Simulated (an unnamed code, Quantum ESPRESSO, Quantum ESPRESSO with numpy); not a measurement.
## Quantum ESPRESSO and the unnamed code on the carriers of MgH2 (invented, CdI2 type)

Aim: do two plane-wave programs agree on the gap, masses and deformation potentials of MgH2 (invented, CdI2 type)?

Method: DFT LDA, scalar-relativistic, plane waves, GBRV ultrasoft pseudopotentials, in the first sound run; inputs show where later runs differ, in Quantum ESPRESSO 7.5 and the unnamed code.

Most raw output is cut from this account.

### 1. Set-up

The structure is trigonal, space group P-3m1 (No. 164). Conventional cell: a = 2.967 Å, b = 2.967 Å, c = 4.184 Å, α = 90.00°, β = 90.00°, γ = 120.00°. Nearest to Mg lie 6 H at 1.95 Å. H has 3 Mg at 1.95 Å nearest. Farther neighbours are not listed.

### 2. Ground state, Quantum ESPRESSO

The self-consistent density of the unstrained cell, on which its band runs build.

scf.in reads:

```
&CONTROL
  calculation = 'scf'
  prefix      = 'x'
  outdir      = './tmp'
  pseudo_dir  = './pseudo'
  tprnfor     = .true.
  tstress     = .true.
/
&SYSTEM
  ibrav       = 0
  nat         = 3
  ntyp        = 2
  ecutwfc     = 45.0
  ecutrho     = 270.0
  occupations = 'fixed'
  nbnd        = 8
/
&ELECTRONS
  conv_thr         = 1.0d-12
  mixing_beta      = 0.7
  electron_maxstep = 100
/
ATOMIC_SPECIES
 Mg     24.3050  Mg.upf
 H       1.0080  H.upf
CELL_PARAMETERS angstrom
     2.967122932    0.000000000    0.000000000
    -1.483561466    2.569603835    0.000000000
     0.000000000    0.000000000    4.183560042
ATOMIC_POSITIONS crystal
 Mg     0.000000000   0.000000000   0.000000000
 H      0.333333333   0.666666667   0.223590574
 H      0.666666667   0.333333333   0.776409426
K_POINTS automatic
 9 9 4 0 0 0
```

The run is started by

```
OMP_NUM_THREADS=1 mpirun -n 4 pw.x -nk 4 -in scf.in > scf.out
```

Hardware: 4 MPI ranks of Arm Neoverse V1, shared host.

A gap read on the k-mesh alone can miss the band edges.

Numbers from this step:

| Item | Value |
| --- | --- |
| free energy | -1733.2155 eV |
| energy per atom | -577.7385 eV |
| volume per atom | 10.63 Å³ |
| pressure | -0.02 GPa |
| gap on the ground-state mesh | 3.653 eV |

At this level the gap is 3.65 eV on the k-mesh of the self-consistent run, which can miss the band edges.

### 3. Bands over the whole zone, Quantum ESPRESSO

Transport needs the bands over the whole zone. They are solved at fixed density on 18×18×10 points, with empty bands.

nscf.in, as its differences from scf.in of step 2:

```diff
@@ -1,3 +1,4 @@
 &CONTROL
-  calculation = 'scf'
+  verbosity = 'high'
+  calculation = 'nscf'
   prefix      = 'x'
@@ -5,6 +6,5 @@
   pseudo_dir  = './pseudo'
-  tprnfor     = .true.
-  tstress     = .true.
 /
 &SYSTEM
+  nbnd = 15
   ibrav       = 0
@@ -15,5 +15,6 @@
   occupations = 'fixed'
-  nbnd        = 8
 /
 &ELECTRONS
+  diago_full_acc = .true.
+  diago_thr_init = 1.0d-9
   conv_thr         = 1.0d-12
@@ -34,2 +35,2 @@
 K_POINTS automatic
- 9 9 4 0 0 0
+ 18 18 10 0 0 0
```

The run is started by

```
OMP_NUM_THREADS=1 mpirun -n 4 pw.x -nk 4 -in nscf.in > nscf.out
```

Numbers from this step:

| Item | Value |
| --- | --- |
| gap on the band mesh | 3.507 eV |

### 4. Effective masses, Quantum ESPRESSO

The curvature is taken from levels at small steps around each extremum, in 13 directions and at two step lengths.

bands.in, as its differences from nscf.in of step 3:

```diff
@@ -2,3 +2,3 @@
   verbosity = 'high'
-  calculation = 'nscf'
+  calculation = 'bands'
   prefix      = 'x'
@@ -34,3 +34,12 @@
  H      0.666666667   0.333333333   0.776409426
-K_POINTS automatic
- 18 18 10 0 0 0
+K_POINTS crystal
+ 159
+   0.000000000  0.446057312 -0.386753058 1
+   0.018889291  0.436612667 -0.386753058 1
+   0.000000000  0.462415918 -0.386753058 1
+   0.000000000  0.446057312 -0.360119687 1
+   0.013356746  0.450946221 -0.386753058 1
+   0.013356746  0.427811658 -0.386753058 1
+   0.013356746  0.439378939 -0.367920421 1
+   0.013356746  0.439378939 -0.405585695 1
+      [... 151 more points cut here ...]
```

The run is started by

```
OMP_NUM_THREADS=1 mpirun -n 4 pw.x -nk 4 -in bands.in > bands.out
```

Hardware: 4 MPI ranks.

This step gave:

```yaml
gap: 3.488 eV
least_direct_gap_at_the_extrema: 4.523 eV
```

Principal masses from central differences at 0.008 and 0.03 1/Å; none where several bands meet, where no mass tensor could be fitted or where the gap at the point is too small for a parabola; 0.04 and 0.08 1/Å away from Γ, extrapolated to zero step, since the plane-wave count jumps with k. Band extrema:

```tsv
band	point	k1	k2	k3	valleys in the zone	degeneracy	E - E_VBM (eV)	direct gap there (eV)	m1 (m_e)	m2 (m_e)	m3 (m_e)	DOS mass of one valley (m_e)	conductivity mass (m_e)	non-parabolicity (1/eV)
conduction	(0,0.45,-0.39)	0	0.4461	-0.3868	6	1	3.488	4.523	0.271	0.735	1.06	0.597	0.501	-
conduction	K	0.3333	0.3333	0	2	1	4.089	5.597	0.401	0.401	1.04	0.551	0.505	-
valence	Γ-K 0.55	0.1842	0.1849	0	6	1	0	6.527	0.588	0.868	3.41	1.2	0.954	-
```

Cartesian directions of the cell. Directional masses, by row:

```tsv
band	point	branch from the edge	offset from the edge (eV)	m along 100 (m_e)	m along 010 (m_e)	m along 001 (m_e)	m along 110 (m_e)	m along 101 (m_e)	m along 011 (m_e)	m along 111 (m_e)
conduction	(0,0.45,-0.39)	1	0	1.06	0.282	0.666	0.446	0.82	0.325	0.423
conduction	K	1	0	0.401	0.401	1.04	0.401	0.579	0.579	0.504
valence	Γ-K 0.55	1	0	1.97	1.06	0.589	0.915	0.955	0.74	0.782
```

The refined gap is 3.488 eV, 165 meV under the value on the ground-state mesh, which misses an extremum.

### 5. Transport from the interpolated bands, Quantum ESPRESSO

The bands are interpolated by star functions and summed on a fine mesh. With rigid bands and one relaxation time τ, the Seebeck coefficient is free of τ and the conductivities scale with it.

This step: DFT LDA, scalar-relativistic, plane waves, GBRV ultrasoft pseudopotentials (Quantum ESPRESSO with numpy post-processing).

Numbers from this step:

- hole density-of-states mass at 300 K: 4.47 m_e, all valleys
- electron density-of-states mass at 300 K: 2 m_e, all valleys; rough where light
- gap used: 3.488 eV

Mean of the diagonal. Seebeck coefficient against n-type doping:

```tsv
n-type doping (cm^-3)	300 K (μV/K)	600 K (μV/K)	900 K (μV/K)
1.0e17	-776	-866	-919
1.0e18	-577	-668	-721
3.0e18	-483	-573	-626
1.0e19	-380	-470	-523
3.0e19	-288	-376	-428
1.0e20	-192	-275	-326
3.0e20	-116	-188	-236
1.0e21	-57.1	-107	-146
```

Mean of the diagonal. Table of Seebeck coefficient by p-type doping:

```tsv
p-type doping (cm^-3)	300 K (μV/K)	600 K (μV/K)	900 K (μV/K)
1.0e17	892	969	1010
1.0e18	694	771	811
3.0e18	599	676	717
1.0e19	496	572	613
3.0e19	402	478	518
1.0e20	300	374	415
3.0e20	211	281	320
1.0e21	120	181	219
```

Settings: bands on 18×18×10 points, 1870 star functions (5 a point), sums on 96×96×55; no shift of the gap.

### 6. Deformation potentials, Quantum ESPRESSO

Levels of different cells share no zero. Differences between bands need none; single edges are taken against the potential at the nuclei and a deep semicore band.

This step gave:

```
modulus for uniform scaling (Voigt)     : 36.1 GPa
conduction volume potential             : 1.341 eV, from the deepest semicore band
valence volume potential                : 1.506 eV, from the deepest semicore band
longitudinal constants                  : 121.6, 121.6, 17.2 GPa, along x, y and z of the run's Cartesian frame, ions relaxed
effective acoustic potentials           : 2.99, 3.74 eV, electrons and holes, as the scattering model takes them: the volume part, with a shear part where a uniaxial potential or b and d were obtained; below cubic symmetry the r.m.s. over the strain directions that were run, each counted once
bulk modulus                            : 14.5 GPa
volume deformation potential of the gap : -0.165 eV, dE_gap/dlnV
pressure coefficient of the gap         : -261.2 meV/GPa
```

Central differences at +-0.01; hydro per unit volume strain; mean over a degenerate set; potential at the nuclei: smooth potential under a Gaussian of 0.2 Å, mean over atoms; neither reference gives absolute potentials. Deformation, by row:

```tsv
strain	band	point	kx (Å⁻¹)	ky (Å⁻¹)	kz (Å⁻¹)	dE/d(strain), from the electrostatic potential at the nuclei (eV)	the same from the deepest semicore band (eV)	lowest branch less the mean (eV)	highest branch less the mean (eV)
hydro	conduction	(0,0.45,-0.39)	-0.945	0.545	0.581	0.086	1.341	-	-
hydro	conduction	K	0.706	-1.223	0	-2.589	-1.334	-	-
hydro	valence	Γ-K 0.55	-0.782	0.001	0	0.251	1.506	-	-
xx	conduction	(0,0.45,-0.39)	-0.945	0.545	0.581	-3.303	-1.464	-	-
xx	conduction	(0,0.45,-0.39)	0	-1.091	0.581	4.483	6.322	-	-
xx	conduction	K	0.706	-1.223	0	-5.953	-4.114	-	-
xx	valence	Γ-K 0.55	-0.782	0.001	0	1.041	2.88	-	-
xx	valence	Γ-K 0.55	-0.39	-0.677	0	2.678	4.517	-	-
xx	valence	Γ-K 0.55	-0.392	-0.676	0	2.666	4.505	-	-
zz	conduction	(0,0.45,-0.39)	-0.945	0.545	0.581	1.675	1.762	-	-
zz	conduction	K	0.706	-1.223	0	4.141	4.228	-	-
zz	valence	Γ-K 0.55	-0.782	0.001	0	-3.497	-3.41	-	-
```

One per cent more volume, by uniform scaling, moves the gap of 3.49 eV by -2 meV.

### 7. Zone-centre phonons and dielectric response, Quantum ESPRESSO

The response to fields and displacements at Γ gives ε∞, the Born charges and the optical modes.

This step: DFT LDA, scalar-relativistic, plane waves, GBRV ultrasoft pseudopotentials (Quantum ESPRESSO 7.5).

ph.in reads:

```
phonons
&INPUTPH
  prefix = 'x'
  outdir = './tmp'
  fildyn = 'g.dyn'
  tr2_ph = 1.0d-16
  epsil  = .true.
/
0.000000000 0.000000000 0.000000000
```

scf.in is that of step 2.

The run is started by

```
OMP_NUM_THREADS=1 mpirun -n 4 ph.x -nk 4 -in ph.in > ph.out
```

ε∞:

```
4.21 0.00 0.00
0.00 4.21 0.00
0.00 0.00 3.52
```

Born charge (rows field, columns displacement), before the sum rule (e), principal values of the symmetric part by kind of site:

```tsv
atom	atoms with these values	low	middle	high	mean
Mg1	1	1.22	1.94	1.94	1.70
H2	2	-0.97	-0.97	-0.62	-0.85
```

In full for Mg1:

```
1.94 0.00 0.00
0.00 1.94 0.00
0.00 0.00 1.22
```

Normalised displacements of the dynamical-matrix file; no sum rule. Modes at Γ, with each element's share of the kinetic energy (negative means imaginary):

```tsv
mode	frequency (cm⁻¹)	symmetry	Mg %	H %
1	-23.9	E_u L_3' I	92	8
2	-23.9	E_u L_3' I	92	8
3	-11.2	A_2u L_2' I	92	8
4	830.4	A_2u L_2' I	8	92
5	858.8	E_u L_3' I	8	92
6	858.8	E_u L_3' I	8	92
7	1037.8	A_1g L_1 R	0	100
8	1102.8	E_g L_3 R	0	100
9	1102.8	E_g L_3 R	0	100
```

Displacements in mode 2 (-23.9 cm⁻¹), the largest set to 1:
```
Mg1 -1.00  0.00  0.00
H2  -1.00  0.00  0.00
H3  -1.00  0.00  0.00
```

Displacements in mode 8 (1102.8 cm⁻¹), the largest set to 1:
```
Mg1  0.00  0.00  0.00
H2  -1.00  0.00  0.00
H3   1.00  0.00  0.00
```

The three lowest modes stand at up to 24 cm⁻¹ in size, where pure translations would give zero.

### 8. Modes, infrared intensities and the static constant, Quantum ESPRESSO

The dynamical matrix is diagonalised with the sum rule, and the modes' dipoles give the ionic part of the static constant.

dynmat.in reads:

```
&INPUT
  fildyn = 'g.dyn'
  asr    = 'simple'
  fileig = 'dynmat.eig'
  lperm  = .true.
/
```

The run is started by

```
dynmat.x -in dynmat.in > dynmat.out
```

Unit eigenvectors of the mass-weighted matrix after the sum rule; no LO-TO term. The modes at Γ (shares of kinetic energy by element, %):

```tsv
mode	frequency (cm⁻¹)	symmetry	Mg %	H %
1	0.0	E_u L_3' I	92	8
2	0.0	E_u L_3' I	92	8
3	0.0	A_2u L_2' I	92	8
4	830.5	A_2u L_2' I	8	92
5	859.8	E_u L_3' I	8	92
6	859.8	E_u L_3' I	8	92
7	1037.9	A_1g L_1 R	0	100
8	1103.6	E_g L_3 R	0	100
9	1103.6	E_g L_3 R	0	100
```

Displacements in mode 4 (830.5 cm⁻¹), the largest set to 1:
```
Mg1  0.00  0.00 -0.08
H2   0.00  0.00  1.00
H3   0.00  0.00  1.00
```

Displacements in mode 9 (1103.6 cm⁻¹), the largest set to 1:
```
Mg1  0.00  0.00  0.00
H2   1.00 -0.38  0.00
H3  -1.00  0.38  0.00
```

Each mode apart, no LO-TO term. Infrared lines, with heights relative to the strongest:

```tsv
position (cm⁻¹)	lines merged	label	IR intensity, relative
831	1	A_2u L_2' I	20
860	2	E_u L_3' I	100
1038	1	A_1g L_1 R	0.0
1104	2	E_g L_3 R	0.0
```

ε₀ (ions relaxed, fixed cell):

```
8.41 0.00 0.00
0.00 8.41 0.00
0.00 0.00 5.32
```

The highest mode in this list at Γ, 1103.6 cm⁻¹, is mostly motion of H (100 % of the kinetic energy). The infrared spectrum is led by the line at 860 cm⁻¹ (E_u L_3' I), followed by 831 (A_2u L_2' I).

### 9. Bands over the whole zone, the unnamed code

This step: DFT LDA, scalar-relativistic, plane waves, PAW (unnamed code).

input.yaml reads:

```yaml
crystal:
  lattice:
    - [2.9671229318, 0.0, 0.0]
    - [-1.4835614659, 2.5696038351, 0.0]
    - [0.0, 0.0, 4.183560042]
  atoms:
    - { symbol: Mg, position: [0.0, 0.0, 0.0] }
    - { symbol: H, position: [0.3333333333, 0.6666666667, 0.223437992] }
    - { symbol: H, position: [0.6666666667, 0.3333333333, 0.776562008] }
kpoints:
  mp_grid: { grid: [9, 9, 6] }
  band_path:
    path:
      - [[0.0, 0.0, 0.0], [0.5, 0.0, 0.0], [0.33333333, 0.33333333, 0.0], [0.0, 0.0, 0.0], [0.0, 0.0, 0.5], [0.5, 0.0, 0.5], [0.33333333, 0.33333333, 0.5], [0.0, 0.0, 0.5]]
      - [[0.5, 0.0, 0.5], [0.5, 0.0, 0.0]]
      - [[0.33333333, 0.33333333, 0.5], [0.33333333, 0.33333333, 0.0]]
    npoints: 8
hamiltonian:
  xc: lda
scf:
  occupations: { method: gaussian, width: 0.01 }
  n_extra_bands: 9
output:
  eigenvalues: true
  boltztrap: { nscf_kmesh: [18, 18, 10] }
checkpoint:
  read: start.run
  write: ck
  compress: false
  write_wavefunctions: false
  write_every: 100000
```

The run is started by

```
dft run input.yaml --threads 4 --pin off --max-ram 9216MiB --backend cpu --events-out ev --progress --plain --runs-dir out
```

It took 1.7 s on 4 threads; peak memory 0.3 GiB.

This step gave:

```yaml
free_energy: -1933.2503 eV
energy_per_atom: -644.4168 eV
gap_on_the_ground_state_mesh: 3.555 eV
direct_gap_on_the_ground_state_mesh: 4.502 eV
```

The electronic bands at the labelled points (eV, zero at the Fermi level of the run; v1 is the highest filled band, c1 the lowest empty one):

```tsv
point	v2	v1	c1	c2	c3	c4
Γ	-8.53	-2.39	3.30	11.21	12.84	12.84
halfway	-7.25	-1.86	4.41	5.41	8.83	10.46
M	-4.53	-2.97	2.97	5.79	8.18	8.65
halfway	-4.19	-2.86	2.92	5.92	6.03	9.07
K	-3.26	-3.26	2.34	5.86	5.86	8.72
halfway	-6.84	-1.77	4.78	5.13	6.79	10.56
Γ	-8.53	-2.39	3.30	11.21	12.84	12.84
halfway	-8.17	-3.75	5.48	11.35	12.85	13.04
A	-7.62	-4.98	8.51	10.19	13.27	13.27
halfway	-6.39	-3.96	4.63	7.35	10.70	11.19
L	-3.96	-2.91	1.93	2.52	10.11	10.18
halfway	-3.66	-2.78	2.39	2.93	6.17	7.53
H	-2.95	-2.95	3.62	3.62	4.05	4.75
halfway	-6.00	-3.65	4.16	6.86	8.61	9.48
A	-7.62	-4.98	8.51	10.19	13.27	13.27
jump to L	-3.96	-2.91	1.93	2.52	10.11	10.18
halfway	-4.29	-2.90	2.21	3.97	8.80	9.70
M	-4.53	-2.97	2.97	5.79	8.18	8.65
jump to H	-2.95	-2.95	3.62	3.62	4.05	4.75
halfway	-3.11	-3.11	2.85	4.53	4.53	6.78
K	-3.26	-3.26	2.34	5.86	5.86	8.72
```

On this path the gap is indirect, 3.66 eV, with the valence top between K and Γ and the conduction bottom between A and L. The least direct gap is 4.76 eV.

### 10. Effective masses, the unnamed code

input.yaml, the sections that differ from step 9:

```yaml
kpoints:
  mp_grid: { grid: [9, 9, 6] }
output:
  eigenvalues: true
  eigenstates:
    kpoints:
      - [0.0, 0.445918729, -0.386652545]
      - [0.003777858, 0.4440298, -0.386652545]
      - [0.0, 0.44919045, -0.386652545]
      - [0.0, 0.445918729, -0.381325871]
      - [0.002671349, 0.446896511, -0.386652545]
      - [0.002671349, 0.442269598, -0.386652545]
      - [0.002671349, 0.444583055, -0.382886017]
      - [0.002671349, 0.444583055, -0.390419072]
      [... 151 more points cut here ...]
# crystal, hamiltonian, scf, checkpoint: as in step 9
```

Run time: 1.1 s. Hardware: 4 threads; peak memory 0.27 GiB.

This step gave:

```yaml
gap: 3.491 eV
least_direct_gap_at_the_extrema: 4.525 eV
```

Principal masses from central differences at 0.008 and 0.03 1/Å; none where several bands meet, where no mass tensor could be fitted or where the gap at the point is too small for a parabola. Band extrema:

```tsv
band	point	k1	k2	k3	valleys in the zone	degeneracy	E - E_VBM (eV)	direct gap there (eV)	m1 (m_e)	m2 (m_e)	m3 (m_e)	DOS mass of one valley (m_e)	conductivity mass (m_e)	non-parabolicity (1/eV)
conduction	(0,0.45,-0.39)	0	0.4459	-0.3867	6	1	3.491	4.525	0.271	0.738	1.07	0.597	0.502	-
conduction	K	0.3333	0.3333	0	2	1	4.09	5.598	0.402	0.402	1.04	0.552	0.505	-
valence	Γ-K 0.55	0.1838	0.1851	0	6	1	0	6.527	0.589	0.871	3.46	1.21	0.957	-
```

Cartesian directions of the cell. Directional masses, by row:

```tsv
band	point	branch from the edge	offset from the edge (eV)	m along 100 (m_e)	m along 010 (m_e)	m along 001 (m_e)	m along 110 (m_e)	m along 101 (m_e)	m along 011 (m_e)	m along 111 (m_e)
conduction	(0,0.45,-0.39)	1	0	1.06	0.282	0.669	0.446	0.821	0.325	0.423
conduction	K	1	0	0.402	0.402	1.04	0.402	0.58	0.58	0.505
valence	Γ-K 0.55	1	0	1.99	1.07	0.59	0.918	0.958	0.741	0.784
```

The refined gap is 3.491 eV, 65 meV under the value on the ground-state mesh, which misses an extremum.

(Continued in part 2 of 2.)

[Launcher and loader lines and one remark on files are left out of these logs.]

[Logs are printed without paths, hosts, clocks, repeated set-up lines and the standing remarks that a program may print on its own settings, such as how far it seeks lower states.]

[Hosts, paths, dates, database ids (printed as entryN), source tags and the programs' standing remarks are cut or masked in the printed files.]
